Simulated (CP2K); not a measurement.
# Near-edge X-ray absorption of ammonia borane by TDDFT, part 2 of 2

Aim: the absorption lines of gas-phase ammonia borane (N K and B K edges), atom by atom, and how they depend on functional, basis and the core-level correction.

CP2K 2026.2; core excitations of ammonia borane by linear-response TDDFT with core-valence separation.

So far. Step 2 (Geometry): The optimisation converged. Bond lengths (Å): N1–B2 1.649, N–H 1.023, B–H 1.214. Step 4 (GW2X correction, N K edge): Against PBEh(45%) in aug-cc-pVTZ, the leading line moves by +4.67 eV, to 404.41 eV.

## 6. GW2X correction, B K edge

Level of this step: core excitations by linear-response TDDFT with core-valence separation, all-electron GAPW, PBEh(45%), GW2X correction of the core level (CP2K).

Changed: GW2X switched on. The orbitals of the earlier run with this functional and basis are copied in, so most of the SCF is skipped.

Input file run.inp:

```
&GLOBAL
  PROJECT mol
  RUN_TYPE ENERGY
  PRINT_LEVEL LOW
  PREFERRED_DIAG_LIBRARY SCALAPACK
&END GLOBAL
&FORCE_EVAL
  &DFT
    BASIS_SET_FILE_NAME EMSL_BASIS_SETS
    POTENTIAL_FILE_NAME POTENTIAL
    AUTO_BASIS RI_XAS MEDIUM
    CHARGE 0
    &MGRID
      CUTOFF 300
      REL_CUTOFF 50
      NGRIDS 5
    &END MGRID
    &QS
      METHOD GAPW
    &END QS
    &POISSON
      PERIODIC NONE
      PSOLVER WAVELET
    &END POISSON
    &SCF
      SCF_GUESS RESTART
      EPS_SCF 1.0E-07
      MAX_SCF 60
    &END SCF
    &XC
      &XC_FUNCTIONAL
        &HYB_GGA_XC_PBEH
          _BETA 0.45
        &END HYB_GGA_XC_PBEH
      &END XC_FUNCTIONAL
      &HF
        FRACTION 0.45
        &MEMORY
          MAX_MEMORY 3000
        &END MEMORY
      &END HF
    &END XC
    &XAS_TDP
      &DONOR_STATES
        DEFINE_EXCITED BY_INDEX
        ATOM_LIST 2
        STATE_TYPES 1s
        N_SEARCH 2
        LOCALIZE
      &END DONOR_STATES
      TAMM_DANCOFF T
      N_EXCITED 30
      GRID B 150 200
      &KERNEL
        RI_REGION 3
        &XC_FUNCTIONAL
          &HYB_GGA_XC_PBEH
            _BETA 0.45
          &END HYB_GGA_XC_PBEH
        &END XC_FUNCTIONAL
        &EXACT_EXCHANGE
          FRACTION 0.45
        &END EXACT_EXCHANGE
      &END KERNEL
      &GW2X
      &END GW2X
    &END XAS_TDP
    &LOCALIZE
    &END LOCALIZE
  &END DFT
  &SUBSYS
    &CELL
      ABC 11 11 11
      PERIODIC NONE
    &END CELL
    &TOPOLOGY
      &CENTER_COORDINATES
      &END CENTER_COORDINATES
    &END TOPOLOGY
    &COORD
      N    -0.796045   -0.112936    0.003409
      B     0.836180    0.119177   -0.006187
      H    -1.255024    0.508169    0.675020
      H    -1.032623   -1.074022    0.263608
      H    -1.209745    0.068050   -0.914772
      H     0.993175    1.281224   -0.321649
      H     1.266643   -0.665344   -0.826862
      H     1.197438   -0.124317    1.127432
    &END COORD
    &KIND N
      BASIS_SET aug-cc-pVTZ
      POTENTIAL ALL
    &END KIND
    &KIND B
      BASIS_SET aug-cc-pVTZ
      POTENTIAL ALL
    &END KIND
    &KIND H
      BASIS_SET aug-cc-pVTZ
      POTENTIAL ALL
    &END KIND
  &END SUBSYS
&END FORCE_EVAL
```

On the command line:

```bash
$ OMP_NUM_THREADS=2 cp2k.psmp -i run.inp -o run.out
```

Numbers of over 12 decimals in the logs are rounded to 6 here.

Log:

```text
 [... SCF ...]
 Total energy:                                               -83.152340
 [...]
  # Start of calculations for donor state of type 1s for atom   2 of kind B
    The following localized MO(s) have been associated with the donor state(s)
    based on the overlap with the components of a minimal STO basis:
                                             Spin   MO index     overlap(sum)
                                                1          2          0.98351
[...]
4                        0.004762
      Final GW2X shift for this donor MO (eV):   6.167729
    Calculations done:
    First singlet XAS excitation energy (eV):                192.137021
    Ionization potentials for XPS (GW2X):                    194.716417
  !===========================================================================!
  !     End of TDDFPT driven X-rays absorption spectroscopy calculations      !
  !===========================================================================!
 ENERGY| Total FORCE_EVAL ( QS ) energy [hartree]            -82.646914
```

The job ended after 31 s (2 threads of Arm Neoverse V1, shared host; peak memory 3 GiB; 55 s of CPU time).

The closing ENERGY line (-82.647 Ha) differs from the SCF total energy (-83.152 Ha); it is printed after the GW2X step and isn't used here.

Against PBEh(45%) in aug-cc-pVTZ, the leading line moves by +6.17 eV, to 192.14 eV.

```csv
atom,GW2X shift (eV),core ionisation energy (eV),leading line (eV),term value (eV)
B2,6.17,194.72,192.14,2.58
```

## 7. Another basis, N K edge

Changed: basis from aug-cc-pVTZ to 6-311G**.

Input file run.inp:

```
&GLOBAL
  PROJECT mol
  RUN_TYPE ENERGY
  PRINT_LEVEL LOW
  PREFERRED_DIAG_LIBRARY SCALAPACK
&END GLOBAL
&FORCE_EVAL
  &DFT
    BASIS_SET_FILE_NAME EMSL_BASIS_SETS
    POTENTIAL_FILE_NAME POTENTIAL
    AUTO_BASIS RI_XAS MEDIUM
    CHARGE 0
    &MGRID
      CUTOFF 300
      REL_CUTOFF 50
      NGRIDS 5
    &END MGRID
    &QS
      METHOD GAPW
    &END QS
    &POISSON
      PERIODIC NONE
      PSOLVER WAVELET
    &END POISSON
    &SCF
      SCF_GUESS ATOMIC
      EPS_SCF 1.0E-07
      MAX_SCF 60
    &END SCF
    &XC
      &XC_FUNCTIONAL
        &HYB_GGA_XC_PBEH
          _BETA 0.45
        &END HYB_GGA_XC_PBEH
      &END XC_FUNCTIONAL
      &HF
        FRACTION 0.45
        &MEMORY
          MAX_MEMORY 3000
        &END MEMORY
      &END HF
    &END XC
    &XAS_TDP
      &DONOR_STATES
        DEFINE_EXCITED BY_INDEX
        ATOM_LIST 1
        STATE_TYPES 1s
        N_SEARCH 2
        LOCALIZE
      &END DONOR_STATES
      TAMM_DANCOFF T
      N_EXCITED 30
      GRID N 150 200
      &KERNEL
        RI_REGION 3
        &XC_FUNCTIONAL
          &HYB_GGA_XC_PBEH
            _BETA 0.45
          &END HYB_GGA_XC_PBEH
        &END XC_FUNCTIONAL
        &EXACT_EXCHANGE
          FRACTION 0.45
        &END EXACT_EXCHANGE
      &END KERNEL
    &END XAS_TDP
    &LOCALIZE
    &END LOCALIZE
  &END DFT
  &SUBSYS
    &CELL
      ABC 11 11 11
      PERIODIC NONE
    &END CELL
    &TOPOLOGY
      &CENTER_COORDINATES
      &END CENTER_COORDINATES
    &END TOPOLOGY
    &COORD
      N    -0.796045   -0.112936    0.003409
      B     0.836180    0.119177   -0.006187
      H    -1.255024    0.508169    0.675020
      H    -1.032623   -1.074022    0.263608
      H    -1.209745    0.068050   -0.914772
      H     0.993175    1.281224   -0.321649
      H     1.266643   -0.665344   -0.826862
      H     1.197438   -0.124317    1.127432
    &END COORD
    &KIND N
      BASIS_SET 6-311G**
      POTENTIAL ALL
    &END KIND
    &KIND B
      BASIS_SET 6-311G**
      POTENTIAL ALL
    &END KIND
    &KIND H
      BASIS_SET 6-311G**
      POTENTIAL ALL
    &END KIND
  &END SUBSYS
&END FORCE_EVAL
```

Log:

```text
 [... SCF ...]
 Total energy:                                               -83.143433
 [...]
  # Start of calculations for donor state of type 1s for atom   1 of kind N
    The following localized MO(s) have been associated with the donor state(s)
    based on the overlap with the components of a minimal STO basis:
                                             Spin   MO index     overlap(sum)
                                                1          1          0.99979
    The next best overlap for spin 1 is 0.00000 for MO with index    1
    Mulliken population analysis retricted to the associated MO(s) yields:
                                                  Spin  MO index     charge
                                                     1         1      1.000
    Calculations done:
    First singlet XAS excitation energy (eV):                398.806607
  !===========================================================================!
  !     End of TDDFPT driven X-rays absorption spectroscopy calculations      !
  !===========================================================================!
 ENERGY| Total FORCE_EVAL ( QS ) energy [hartree]            -83.143433
```

It took 18 s on 2 threads; peak memory 0.96 GiB; 29 s of CPU time.

Against PBEh(45%) in aug-cc-pVTZ, the leading line moves by +0.16 eV, to 399.90 eV; the strength of N1's goes from 0.0697 to 0.0883. The next line of N1 over the strength cut lies 3.28 eV higher, against 2.25.

```
                    atom  energy (eV)  states  strength, one atom
N1 (bonded to B and 3 H)       398.81       1              0.0103
                               399.90       2              0.0883
                               403.18       1              0.0316
                               406.56       2              0.0029
```

## 8. Another basis, B K edge

Changed: basis from aug-cc-pVTZ to 6-31G*.

Input file run.inp:

```
&GLOBAL
  PROJECT mol
  RUN_TYPE ENERGY
  PRINT_LEVEL LOW
  PREFERRED_DIAG_LIBRARY SCALAPACK
&END GLOBAL
&FORCE_EVAL
  &DFT
    BASIS_SET_FILE_NAME EMSL_BASIS_SETS
    POTENTIAL_FILE_NAME POTENTIAL
    AUTO_BASIS RI_XAS MEDIUM
    CHARGE 0
    &MGRID
      CUTOFF 300
      REL_CUTOFF 50
      NGRIDS 5
    &END MGRID
    &QS
      METHOD GAPW
    &END QS
    &POISSON
      PERIODIC NONE
      PSOLVER WAVELET
    &END POISSON
    &SCF
      SCF_GUESS ATOMIC
      EPS_SCF 1.0E-07
      MAX_SCF 60
    &END SCF
    &XC
      &XC_FUNCTIONAL
        &HYB_GGA_XC_PBEH
          _BETA 0.45
        &END HYB_GGA_XC_PBEH
      &END XC_FUNCTIONAL
      &HF
        FRACTION 0.45
        &MEMORY
          MAX_MEMORY 3000
        &END MEMORY
      &END HF
    &END XC
    &XAS_TDP
      &DONOR_STATES
        DEFINE_EXCITED BY_INDEX
        ATOM_LIST 2
        STATE_TYPES 1s
        N_SEARCH 2
        LOCALIZE
      &END DONOR_STATES
      TAMM_DANCOFF T
      N_EXCITED 30
      GRID B 150 200
      &KERNEL
        RI_REGION 3
        &XC_FUNCTIONAL
          &HYB_GGA_XC_PBEH
            _BETA 0.45
          &END HYB_GGA_XC_PBEH
        &END XC_FUNCTIONAL
        &EXACT_EXCHANGE
          FRACTION 0.45
        &END EXACT_EXCHANGE
      &END KERNEL
    &END XAS_TDP
    &LOCALIZE
    &END LOCALIZE
  &END DFT
  &SUBSYS
    &CELL
      ABC 11 11 11
      PERIODIC NONE
    &END CELL
    &TOPOLOGY
      &CENTER_COORDINATES
      &END CENTER_COORDINATES
    &END TOPOLOGY
    &COORD
      N    -0.796045   -0.112936    0.003409
      B     0.836180    0.119177   -0.006187
      H    -1.255024    0.508169    0.675020
      H    -1.032623   -1.074022    0.263608
      H    -1.209745    0.068050   -0.914772
      H     0.993175    1.281224   -0.321649
      H     1.266643   -0.665344   -0.826862
      H     1.197438   -0.124317    1.127432
    &END COORD
    &KIND N
      BASIS_SET 6-31G*
      POTENTIAL ALL
    &END KIND
    &KIND B
      BASIS_SET 6-31G*
      POTENTIAL ALL
    &END KIND
    &KIND H
      BASIS_SET 6-31G*
      POTENTIAL ALL
    &END KIND
  &END SUBSYS
&END FORCE_EVAL
```

Log:

```text
 [... SCF ...]
 Total energy:                                               -83.109440
 [...]
  # Start of calculations for donor state of type 1s for atom   2 of kind B
    The following localized MO(s) have been associated with the donor state(s)
    based on the overlap with the components of a minimal STO basis:
                                             Spin   MO index     overlap(sum)
                                                1          2          0.99754
    The next best overlap for spin 1 is 0.00000 for MO with index    1
    Mulliken population analysis retricted to the associated MO(s) yields:
                                                  Spin  MO index     charge
                                                     1         2      0.998
    Calculations done:
    First singlet XAS excitation energy (eV):                186.998228
  !===========================================================================!
  !     End of TDDFPT driven X-rays absorption spectroscopy calculations      !
  !===========================================================================!
 ENERGY| Total FORCE_EVAL ( QS ) energy [hartree]            -83.109440
```

Wall time 15 s (2 threads); peak memory 0.96 GiB.

Against PBEh(45%) in aug-cc-pVTZ, the leading line moves by +1.03 eV, to 187.00 eV; the strength of B2's goes from 0.0100 to 0.0216. The next line of B2 over the strength cut lies 2.54 eV higher, against 1.51.

```
                    atom  energy (eV)  states  strength, one atom
B2 (bonded to N and 3 H)       187.00       1              0.0216
                               189.54       2              0.0053
                               189.57       1              0.0337
                               190.45       2              0.0713
```

## 9. Another basis, N K edge

Changed: basis from aug-cc-pVTZ to pc-1.

Input file run.inp:

```
&GLOBAL
  PROJECT mol
  RUN_TYPE ENERGY
  PRINT_LEVEL LOW
  PREFERRED_DIAG_LIBRARY SCALAPACK
&END GLOBAL
&FORCE_EVAL
  &DFT
    BASIS_SET_FILE_NAME EMSL_BASIS_SETS
    POTENTIAL_FILE_NAME POTENTIAL
    AUTO_BASIS RI_XAS MEDIUM
    CHARGE 0
    &MGRID
      CUTOFF 300
      REL_CUTOFF 50
      NGRIDS 5
    &END MGRID
    &QS
      METHOD GAPW
    &END QS
    &POISSON
      PERIODIC NONE
      PSOLVER WAVELET
    &END POISSON
    &SCF
      SCF_GUESS ATOMIC
      EPS_SCF 1.0E-07
      MAX_SCF 60
    &END SCF
    &XC
      &XC_FUNCTIONAL
        &HYB_GGA_XC_PBEH
          _BETA 0.45
        &END HYB_GGA_XC_PBEH
      &END XC_FUNCTIONAL
      &HF
        FRACTION 0.45
        &MEMORY
          MAX_MEMORY 3000
        &END MEMORY
      &END HF
    &END XC
    &XAS_TDP
      &DONOR_STATES
        DEFINE_EXCITED BY_INDEX
        ATOM_LIST 1
        STATE_TYPES 1s
        N_SEARCH 2
        LOCALIZE
      &END DONOR_STATES
      TAMM_DANCOFF T
      N_EXCITED 30
      GRID N 150 200
      &KERNEL
        RI_REGION 3
        &XC_FUNCTIONAL
          &HYB_GGA_XC_PBEH
            _BETA 0.45
          &END HYB_GGA_XC_PBEH
        &END XC_FUNCTIONAL
        &EXACT_EXCHANGE
          FRACTION 0.45
        &END EXACT_EXCHANGE
      &END KERNEL
    &END XAS_TDP
    &LOCALIZE
    &END LOCALIZE
  &END DFT
  &SUBSYS
    &CELL
      ABC 11 11 11
      PERIODIC NONE
    &END CELL
    &TOPOLOGY
      &CENTER_COORDINATES
      &END CENTER_COORDINATES
    &END TOPOLOGY
    &COORD
      N    -0.796045   -0.112936    0.003409
      B     0.836180    0.119177   -0.006187
      H    -1.255024    0.508169    0.675020
      H    -1.032623   -1.074022    0.263608
      H    -1.209745    0.068050   -0.914772
      H     0.993175    1.281224   -0.321649
      H     1.266643   -0.665344   -0.826862
      H     1.197438   -0.124317    1.127432
    &END COORD
    &KIND N
      BASIS_SET pc-1
      POTENTIAL ALL
    &END KIND
    &KIND B
      BASIS_SET pc-1
      POTENTIAL ALL
    &END KIND
    &KIND H
      BASIS_SET pc-1
      POTENTIAL ALL
    &END KIND
  &END SUBSYS
&END FORCE_EVAL
```

Log:

```text
 [... SCF ...]
 Total energy:                                               -83.101034
 [...]
  # Start of calculations for donor state of type 1s for atom   1 of kind N
    The following localized MO(s) have been associated with the donor state(s)
    based on the overlap with the components of a minimal STO basis:
                                             Spin   MO index     overlap(sum)
                                                1          1          0.99941
    The next best overlap for spin 1 is 0.00000 for MO with index    1
    Mulliken population analysis retricted to the associated MO(s) yields:
                                                  Spin  MO index     charge
                                                     1         1      1.000
    Calculations done:
    First singlet XAS excitation energy (eV):                398.848455
  !===========================================================================!
  !     End of TDDFPT driven X-rays absorption spectroscopy calculations      !
  !===========================================================================!
 ENERGY| Total FORCE_EVAL ( QS ) energy [hartree]            -83.101034
```

Run time: 18 s. Hardware: 2 threads; peak memory 0.96 GiB; 30 s of CPU time.

Against PBEh(45%) in aug-cc-pVTZ, the leading line moves by +0.22 eV, to 399.96 eV; the strength of N1's goes from 0.0697 to 0.0876. The next line of N1 over the strength cut lies 3.16 eV higher, against 2.25.

| atom | energy (eV) | states | strength, one atom |
| --- | --- | --- | --- |
| N1 (bonded to B and 3 H) | 398.85 | 1 | 0.0102 |
|  | 399.96 | 2 | 0.0876 |
|  | 403.12 | 1 | 0.0304 |
|  | 408.31 | 2 | 0.0054 |

## 10. The N K edge level by level

```
           level  exact exchange (%)  N1 (eV)
       PBEh(45%)                  45  399.74*
PBEh(45%) + GW2X                  45  404.41*
```

Leading lines; a star marks one with a weaker line over the strength cut below it.

## 11. The B K edge level by level

```
           level  exact exchange (%)  B2 (eV)
       PBEh(45%)                  45   185.97
PBEh(45%) + GW2X                  45   192.14
```

Leading lines.

## 12. Summary of results

| Quantity | Value |
| --- | --- |
| N 1s ionisation energy, PBEh(45%) + GW2X | N1 406.98 eV |
| B 1s ionisation energy, PBEh(45%) + GW2X | B2 194.72 eV |
| N K edge, leading lines, PBEh(45%) + GW2X | N1 404.41 eV |
| B K edge, leading lines, PBEh(45%) + GW2X | B2 192.14 eV |

What this shows: Lines are vertical, at one geometry, with no vibrational structure. GW2X ionisation energies and lines can be off by 1 to 2 eV either way, and a good line position may hide errors that cancel. These values hold no scalar relativity, about 0.2 eV for N 1s. Rydberg lines, and the discretised continuum above threshold, depend on the basis and the box.

[Banner, clock and machine lines of the logs are left out without a mark of their own.]

[Logs are printed without paths, hosts, clocks, repeated set-up lines and the standing remarks that a program may print on its own settings, such as how far it seeks lower states.]

[Hosts, paths, dates, database ids (printed as entryN), source tags and the programs' standing remarks are cut or masked in the printed files.]
